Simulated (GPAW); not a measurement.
# 1 ML Fe on Ir(001), 3 substrate layers: which magnetic order is lowest, part 2 of 2

Aim: find out whether 1 ML Fe on Ir(001), 3 substrate layers carries moments, and which collinear order costs least.

GPAW 26.7.0; PBE; plane waves with GPAW's PAW setups, scalar-relativistic.

So far, largest spin moment in the augmentation sphere (μB): step 2 (start 1: ferro +) 2.83.

### 3. Order 2, typed as antiferro q=(0,1/2,0) +-

Another pattern of signs weighs the neighbour shells otherwise.

This order needs a doubled cell of 8 atoms. Its mesh is chosen so that both cells sample the same points.

The input, order2.py:

```python
import json
import numpy as np
from ase import Atoms
from ase.parallel import paropen, parprint
from gpaw import GPAW

atoms = Atoms(['Ir', 'Ir', 'Ir', 'Ir', 'Ir', 'Ir', 'Fe', 'Fe'],
    cell=[[2.709068, 0.0, 0.0],
         [0.0, 5.418136, 0.0],
         [0.0, 0.0, 19.6106]],
    scaled_positions=[[0.0, 0.0, 0.35695],
         [0.0, 0.5, 0.35695],
         [0.5, 0.25, 0.454632],
         [0.5, 0.75, 0.454632],
         [0.0, 0.0, 0.552314],
         [0.0, 0.5, 0.552314],
         [0.5, 0.25, 0.64305],
         [0.5, 0.75, 0.64305]],
    pbc=True,
    magmoms=[0.0, 0.0, 0.0, 0.0, 0.0, 0.0, 2.8, -2.8])
atoms.calc = GPAW(mode={'name': 'pw', 'ecut': 500},
    xc='PBE',
    kpts={'size': (12, 6, 1), 'gamma': True},
    occupations={'name': 'fermi-dirac', 'width': 0.05},
    convergence={'density': 1e-05, 'energy': 1e-05},
    maxiter=250,
    symmetry={'tolerance': 1e-4},
    txt='order2.txt')
e = atoms.get_potential_energy(force_consistent=True)
res = {'free_energy': e, 'energy_sigma0': atoms.get_potential_energy(), 'fermi_energy': atoms.calc.get_fermi_level()}
res['moments'] = atoms.get_magnetic_moments().tolist()
res['total'] = atoms.get_magnetic_moment()
parprint('site moments (muB):', np.round(res['moments'], 3))
parprint(f"total moment: {res['total']:.3f} muB")
parprint(f'free energy: {e:.6f} eV')
atoms.calc.write('order2.gpw')
with paropen('results.json', 'w') as f:
    json.dump(res, f)
```

Launch:

```
$ OMP_NUM_THREADS=1 mpirun -n 4 gpaw python order2.py > order2.log
```

Numbers of over 12 decimals in the logs are rounded to 6 here.

Log:

```text
site moments (muB): [ 0.     0.     0.106 -0.106  0.     0.     2.766 -2.766]
total moment: -0.000 muB
free energy: -69.454330 eV

--- order2.txt ---
Input parameters:
  mode=PW(ecut=500),
  convergence={'density': 1e-05, 'energy': 1e-05},
  kpts=MonkhorstPack(size=(12, 6, 1), gamma=True),
  maxiter=250,
  occupations=Occupations(name='fermi-dirac', width=0.05),
  symmetry=Symmetry(tolerance=0.0001),
  xc=XC(name='PBE')

Diagonalizing LCAO Hamiltonian
Converting LCAO to pw mode
    .------.
   /|      |
  / |      |
 *  |      |
 |  |      |
 |  |      |
 |  |      |
 |  |      |
 |  |      |
 |  |  Fe  |
 |  |      |
 |  |Fe    |
 | Ir      |
 |  |      |
 Ir |  Ir  |
 |  |Ir    |
 |  |      |
 | Ir      |
 Ir |      |
 |  |      |
 |  |      |
 |  |      |
 |  |      |
 |  |      |
 |  .------.
 | /      /
 |/      /
 *------*

Atoms  # Å, Bohr magnetons
|   | symbol |        x |        y |         z |    initial magnetic moments |
|---|--------|----------|----------|-----------|-----------------------------|
| 0 |     Ir | 0.000000 | 0.000000 |  7.000004 | ( 0.0000,  0.0000,  0.0000) |
| 1 |     Ir | 0.000000 | 2.709068 |  7.000004 | ( 0.0000,  0.0000,  0.0000) |
| 2 |     Ir | 1.354534 | 1.354534 |  8.915606 | ( 0.0000,  0.0000,  0.0000) |
| 3 |     Ir | 1.354534 | 4.063602 |  8.915606 | ( 0.0000,  0.0000,  0.0000) |
| 4 |     Ir | 0.000000 | 0.000000 | 10.831209 | ( 0.0000,  0.0000,  0.0000) |
| 5 |     Ir | 0.000000 | 2.709068 | 10.831209 | ( 0.0000,  0.0000,  0.0000) |
| 6 |     Fe | 1.354534 | 1.354534 | 12.610596 | ( 0.0000,  0.0000,  2.8000) |
| 7 |     Fe | 1.354534 | 4.063602 | 12.610596 | ( 0.0000,  0.0000, -2.8000) |

Unit cell  # Å
| periodic |        x |        y |         z |   lengths |    angles |
|----------|----------|----------|-----------|-----------|-----------|
|      yes | 2.709068 | 0.000000 |  0.000000 |  2.709068 | 90.000000 |
|      yes | 0.000000 | 5.418136 |  0.000000 |  5.418136 | 90.000000 |
|      yes | 0.000000 | 0.000000 | 19.610600 | 19.610600 | 90.000000 |

Number of symmetries: 2

BZ-sampling:
  Number of BZ points: 72
  Number of IBZ points: 28

  Monkhorst-Pack size: [12, 6, 1]
  Monkhorst-Pack shift: [0.041667, 0.083333, 0.0]

Plane wave coefficients: 7372
Cutoff: 500.0 eV

Spin-components: 2 (collinear spins)
Bands:           68
Projectors:      48
Spin-degeneracy: 1
Datatype:        complex128

Parallelization:
  kpt:    4
  domain: 1
  band:   1

Density:
  Valence electrons: 106.0
  Components: 2
  Grid points: [ 14  28 105]
  Charge: 0.0  # |e|

Potential:
  Grid points: [ 14  28 105]

[... setups left out ...]
Reference energy: -2976148.005213  # eV

eigensolver:
  PPCG
  Converge bands: occupied
  niter=2

density mixing:
  MSR1-Mixer
  Pratt-step length: 0.05
  Maximum mixing coefficient: 0.75
  Old densities: 10
  SVD Regularization: 0.005
  Good broyden scale: 1.0
  Trust region scale: 1.0
  Backstep threshold: 4.0
  History deletion threshold: 6.0
  Fourier metric: weight=20.0, sigma=0.015

occupation numbers:
  Fermi-Dirac:
    width: 0.0500  # eV

poisson solver:
  ecut: 4000.0  # eV

xc functional:
  name: PBE with 2 nearest neighbor stencil

convergence criteria:
- Maximum integral of absolute [dens]ity change: 1e-05 electrons / valence electron
- Maximum [total energy] change in last 3 cyles: 1e-05 eV / valence electron
- Maximum integral of absolute [eigenst]ate change: 4e-08 eV^2 / valence electron
maximum number of iterations: 250

SCF iterations
|iter     |      energy | eigst |  dens |  magmom |
|---------|-------------|-------|-------|---------|
|iter:   1|       0s |  -72.793686 | +0.31 |       |  +0.0000|
|iter:   2|      13s |  -96.651902 | -0.52 | -0.91 |  +0.0000|
|iter:   3|      25s |  -70.609842 | -0.91 | -0.70 |  -0.0000|
|iter:   4|      37s |  -70.119537 | -1.92 | -1.20 |  -0.0000|
|iter:   5|      49s |  -69.678343 | -2.21 | -1.24 |  -0.0000|
|iter:   6|      61s |  -69.407770 | -2.13 | -1.36 |  +0.0000|
|iter:   7|      73s |  -69.204217 | -1.95 | -1.45 |  +0.0000|
|iter:   8|      86s |  -69.219887 | -2.51 | -1.54 |  +0.0000|
|iter:   9|      98s |  -69.205651 | -2.81 | -1.56 |  +0.0000|
|iter:  10|     110s |  -69.259756 | -2.68 | -1.71 |  -0.0000|
|iter:  11|     122s |  -69.282064 | -3.34 | -1.79 |  +0.0000|
|iter:  12|     134s |  -69.364511 | -2.85 | -1.87 |  +0.0000|
|iter:  13|     146s |  -69.407348 | -2.75 | -2.03 |  +0.0000|
|iter:  14|     159s |  -69.413618 | -3.27 | -2.29 |  -0.0000|
|iter:  15|     171s |  -69.416493 | -3.64 | -2.22 |  +0.0000|
|iter:  16|     183s |  -69.422919 | -3.50 | -2.60 |  -0.0000|
|iter:  17|     195s |  -69.418938 | -3.80 | -2.59 |  +0.0000|
|iter:  18|     207s |  -69.418696 | -4.68 | -2.90 |  -0.0000|
|iter:  19|     219s |  -69.418754c| -5.31 | -3.50 |  +0.0000|
|iter:  20|     231s |  -69.418781c| -5.91 | -3.65 |  -0.0000|
|iter:  21|     243s |  -69.418771c| -6.36 | -4.07 |  +0.0000|
|iter:  22|     255s |  -69.418804c| -6.70 | -3.95 |  -0.0000|
|iter:  23|     268s |  -69.418809c| -6.91 | -4.31 |  +0.0001|
|iter:  24|     280s |  -69.418806c| -7.30 | -4.13 |  -0.0000|
|iter:  25|     291s |  -69.418809c| -7.52c| -4.72 |  -0.0000|
|iter:  26|     299s |  -69.418812c| -7.70c| -4.95 |  +0.0000|
|iter:  27|     305s |  -69.418812c| -7.89c| -5.16c|  -0.0000|

Converged in 27 steps
Energy contributions relative to reference atoms: (reference = -2976148.005213)

Energy contributions:
  Kinetic:          31.172365
  Coulomb:         -28.049225
  Zero:             -1.240501
  External:          0.000000
  Xc:              -71.265935
  Entropy:          -0.071035
  Spinorbit:         0.000000
  ----------------------------
  Free energy:     -69.454330
  Extrapolated:    -69.418812

dipole moment: (-39.267502, -39.267488, 0.199536)  # |e|*Ang

Total magnetic moment: (0.000000, 0.000000, -0.000002)

Local magnetic moments
|        x |        y |         z |
|----------|----------|-----------|
| 0.000000 | 0.000000 |  0.000000 |  # Ir   0
| 0.000000 | 0.000000 |  0.000000 |  # Ir   1
| 0.000000 | 0.000000 |  0.105571 |  # Ir   2
| 0.000000 | 0.000000 | -0.105572 |  # Ir   3
| 0.000000 | 0.000000 |  0.000000 |  # Ir   4
| 0.000000 | 0.000000 |  0.000000 |  # Ir   5
| 0.000000 | 0.000000 |  2.766379 |  # Fe   6
| 0.000000 | 0.000000 | -2.766380 |  # Fe   7

Fermi level: 2.220
Eigenvalues  # (at kpt = [-0.000, 0.000, 0.000])
| band index |      eig [eV] | occ [0-1] |      eig [eV] | occ [0-1] |
|------------|---------------|-----------|---------------|-----------|
|          0 |       -47.818 |     1.000 |       -47.818 |     1.000 |
|        ... |               |           |               |           |
|         44 |         0.654 |     1.000 |         0.654 |     1.000 |
|         45 |         0.705 |     1.000 |         0.705 |     1.000 |
|         46 |         1.170 |     1.000 |         1.170 |     1.000 |
|         47 |         1.282 |     1.000 |         1.282 |     1.000 |
|         48 |         1.445 |     1.000 |         1.445 |     1.000 |
|         49 |         1.459 |     1.000 |         1.459 |     1.000 |
|         50 |         1.642 |     1.000 |         1.642 |     1.000 |
|         51 |         2.026 |     0.980 |         2.026 |     0.980 |
|         52 |         2.286 |     0.212 |         2.286 |     0.212 |
|         53 |         2.286 |     0.210 |         2.286 |     0.210 |
|         54 |         2.443 |     0.011 |         2.443 |     0.011 |
|         55 |         2.474 |     0.006 |         2.474 |     0.006 |
|         56 |         2.849 |     0.000 |         2.849 |     0.000 |
|         57 |         2.985 |     0.000 |         2.985 |     0.000 |
|         58 |         3.243 |     0.000 |         3.243 |     0.000 |
|         59 |         3.305 |     0.000 |         3.305 |     0.000 |
|        ... |               |           |               |           |
|         67 |         6.167 |     0.000 |         6.167 |     0.000 |

No gap
No difference between direct/indirect transitions
```

It took 5.5 min on 4 MPI ranks of Arm Neoverse V1, shared host; peak memory 1.6 GiB; 22 min of CPU time.

Spin moment in the augmentation sphere by atom:

```
atom  spin moment in the augmentation sphere (μB)
 Ir1                                         0.00
 Ir2                                         0.00
 Ir3                                         0.11
 Ir4                                        -0.11
 Ir5                                         0.00
 Ir6                                         0.00
 Fe7                                         2.77
 Fe8                                        -2.77
```

Read from the output:

```
magnetization : 0 μB
final state   : antiferromagnetic
```

It lies 20.2 meV a seeded atom under the first start, and its largest moment is 2.77 μB against 2.83 μB.

### 4. Start 3: antiferro q=(1/2,1/2,0) +-

Another pattern of signs weighs the neighbour shells otherwise.

This order needs a doubled cell of 8 atoms. Its mesh is chosen so that both cells sample the same points.

The input, order3.py:

```python
import json
import numpy as np
from ase import Atoms
from ase.parallel import paropen, parprint
from gpaw import GPAW

atoms = Atoms(['Ir', 'Ir', 'Ir', 'Ir', 'Ir', 'Ir', 'Fe', 'Fe'],
    cell=[[5.418136, 0.0, 0.0],
         [2.709068, 2.709068, 0.0],
         [0.0, 0.0, 19.6106]],
    scaled_positions=[[0.0, 0.0, 0.35695],
         [0.5, 0.0, 0.35695],
         [0.0, 0.5, 0.454632],
         [0.5, 0.5, 0.454632],
         [0.0, 0.0, 0.552314],
         [0.5, 0.0, 0.552314],
         [0.0, 0.5, 0.64305],
         [0.5, 0.5, 0.64305]],
    pbc=True,
    magmoms=[0.0, 0.0, 0.0, 0.0, 0.0, 0.0, 2.8, -2.8])
atoms.calc = GPAW(mode={'name': 'pw', 'ecut': 500},
    xc='PBE',
    kpts={'size': (6, 12, 1), 'gamma': True},
    occupations={'name': 'fermi-dirac', 'width': 0.05},
    convergence={'density': 1e-05, 'energy': 1e-05},
    maxiter=250,
    symmetry={'tolerance': 1e-4},
    txt='order3.txt')
e = atoms.get_potential_energy(force_consistent=True)
res = {'free_energy': e, 'energy_sigma0': atoms.get_potential_energy(), 'fermi_energy': atoms.calc.get_fermi_level()}
res['moments'] = atoms.get_magnetic_moments().tolist()
res['total'] = atoms.get_magnetic_moment()
parprint('site moments (muB):', np.round(res['moments'], 3))
parprint(f"total moment: {res['total']:.3f} muB")
parprint(f'free energy: {e:.6f} eV')
atoms.calc.write('order3.gpw')
with paropen('results.json', 'w') as f:
    json.dump(res, f)
```

Launch:

```
$ OMP_NUM_THREADS=1 mpirun -n 4 gpaw python order3.py > order3.log
```

Log:

```text
site moments (muB): [ 0.    -0.    -0.081  0.081 -0.     0.     2.834 -2.834]
total moment: 0.000 muB
free energy: -69.441205 eV

--- order3.txt ---
Input parameters:
  mode=PW(ecut=500),
  convergence={'density': 1e-05, 'energy': 1e-05},
  kpts=MonkhorstPack(size=(6, 12, 1), gamma=True),
  maxiter=250,
  occupations=Occupations(name='fermi-dirac', width=0.05),
  symmetry=Symmetry(tolerance=0.0001),
  xc=XC(name='PBE')
[...]
|         44 |         1.481 |     1.000 |         1.481 |     1.000 |
[...]
|         54 |         2.942 |     0.000 |         2.942 |     0.000 |
|         55 |         3.080 |     0.000 |         3.080 |     0.000 |
|         56 |         3.223 |     0.000 |         3.223 |     0.000 |
|        ... |               |           |               |           |
|         67 |         8.705 |     0.000 |         8.705 |     0.000 |

No gap
No difference between direct/indirect transitions

[key lines of the parts left out:]
Free energy:     -69.441205
Converged in 28 steps
dipole moment: (-111.410939, -39.268879, 0.167180)  # |e|*Ang
Fermi level: 2.143
```

Wall time 9.4 min (4 MPI ranks); peak memory 2 GiB; 38 min of CPU time.

Spin moment in the augmentation sphere by atom:

```
atom  spin moment in the augmentation sphere (μB)
 Ir1                                         0.00
 Ir2                                         0.00
 Ir3                                        -0.08
 Ir4                                         0.08
 Ir5                                         0.00
 Ir6                                         0.00
 Fe7                                         2.83
 Fe8                                        -2.83
```

This step gave:

| Quantity | Value |
| --- | --- |
| magnetization | 0 μB |
| final state | antiferromagnetic |

It lies 13.7 meV a seeded atom under the first start, and its largest moment is 2.83 μB against 2.83 μB.

### 5. Run 4 (no spin polarisation)

This run holds no moments, which gives a state to set the others against.

The input, nospin.py:

```python
import json
import numpy as np
from ase import Atoms
from ase.parallel import paropen, parprint
from gpaw import GPAW

atoms = Atoms(['Ir', 'Ir', 'Ir', 'Fe'],
    cell=[[2.709068, 0.0, 0.0],
         [0.0, 2.709068, 0.0],
         [0.0, 0.0, 19.6106]],
    scaled_positions=[[0.0, 0.0, 0.35695],
         [0.5, 0.5, 0.454632],
         [0.0, 0.0, 0.552314],
         [0.5, 0.5, 0.64305]],
    pbc=True)
atoms.calc = GPAW(mode={'name': 'pw', 'ecut': 500},
    xc='PBE',
    kpts={'size': (12, 12, 1), 'gamma': True},
    occupations={'name': 'fermi-dirac', 'width': 0.05},
    convergence={'density': 1e-05, 'energy': 1e-05},
    maxiter=250,
    symmetry={'tolerance': 1e-4},
    txt='nospin.txt')
e = atoms.get_potential_energy(force_consistent=True)
res = {'free_energy': e, 'energy_sigma0': atoms.get_potential_energy(), 'fermi_energy': atoms.calc.get_fermi_level()}
parprint(f'free energy: {e:.6f} eV')
atoms.calc.write('nospin.gpw')
with paropen('results.json', 'w') as f:
    json.dump(res, f)
```

Launch:

```
$ OMP_NUM_THREADS=1 mpirun -n 4 gpaw python nospin.py > nospin.log
```

Log:

```text
free energy: -34.017337 eV

--- nospin.txt ---
Input parameters:
  mode=PW(ecut=500),
  convergence={'density': 1e-05, 'energy': 1e-05},
  kpts=MonkhorstPack(size=(12, 12, 1), gamma=True),
  maxiter=250,
  occupations=Occupations(name='fermi-dirac', width=0.05),
  symmetry=Symmetry(tolerance=0.0001),
  xc=XC(name='PBE')

Diagonalizing LCAO Hamiltonian
Converting LCAO to pw mode
   .------.
  /|      |
 * |      |
[...]
|        ... |               |           |
|         18 |        -0.038 |     2.000 |
|         19 |         0.261 |     2.000 |
|         20 |         0.318 |     2.000 |
|         21 |         0.514 |     2.000 |
[...]
|         31 |         3.110 |     0.000 |
|         32 |         3.110 |     0.000 |
|         33 |         3.823 |     0.000 |
|        ... |               |           |
|         35 |         7.312 |     0.000 |

No gap
No difference between direct/indirect transitions

[key lines of the parts left out:]
Free energy:     -34.017337
Converged in 22 steps
dipole moment: (-19.650339, -19.650339, 0.060163)  # |e|*Ang
Fermi level: 1.999
```

Run time: 33 s. Hardware: 4 MPI ranks; peak memory 0.82 GiB; 2.2 min of CPU time.

Read from the output:

* final state: non-magnetic (no spin polarisation)

It lies 690 meV a seeded atom over the first start.

### 6. The states side by side

These are free energies at a smearing of 0.05 eV, so its entropy term is in the differences. They are divided by the number of seeded atoms, so that cells of unlike size compare. Wavevectors q in the names are fractions of the reciprocal vectors of the first run's cell.

Orders:

```
                     start        final state  typed order kept  energy over the lowest (meV a seeded atom)  largest site moment (μB)  net moment (μB a primitive cell)  mesh matched  CPU time (s)
                   ferro +      ferromagnetic               yes                                       20.23                     2.831                             3.047           yes         307.2
  antiferro q=(0,1/2,0) +-  antiferromagnetic               yes                                           0                     2.766                                 0           yes          1308
antiferro q=(1/2,1/2,0) +-  antiferromagnetic               yes                                       6.563                     2.834                                 0           yes          2262
      no spin polarisation       non-magnetic                 -                                       709.8                         0                                 0           yes         131.2
```

### 7. What came out

```yaml
lowest_state_found: antiferromagnetic (typed antiferro q=(0,1/2,0) +-)
largest_site_moment: 2.77 μB
next_state: antiferromagnetic, 6.56 meV a seeded atom higher
energy_gained_by_spin_polarisation: 710 meV a seeded atom
```

**Reading.** The lowest state found is antiferromagnetic, reached from the start antiferro q=(0,1/2,0) +-, with moments up to 2.77 μB. The next state costs 6.6 meV a seeded atom. This is the lowest of 4 finished starts, no proof of the ground state.

[Logs and program files are shortened in this print: banners, set-up blocks, solver, clock and traceback lines can be left out without a mark of their own.]

[Logs are printed without paths, hosts, clocks, repeated set-up lines and the standing remarks that a program may print on its own settings, such as how far it seeks lower states.]

[Hosts, paths, dates, database ids (printed as entryN), source tags and the programs' standing remarks are cut or masked in the printed files.]

[Where a cell is said to come from a database of computed structures, the database is the Materials Project.]
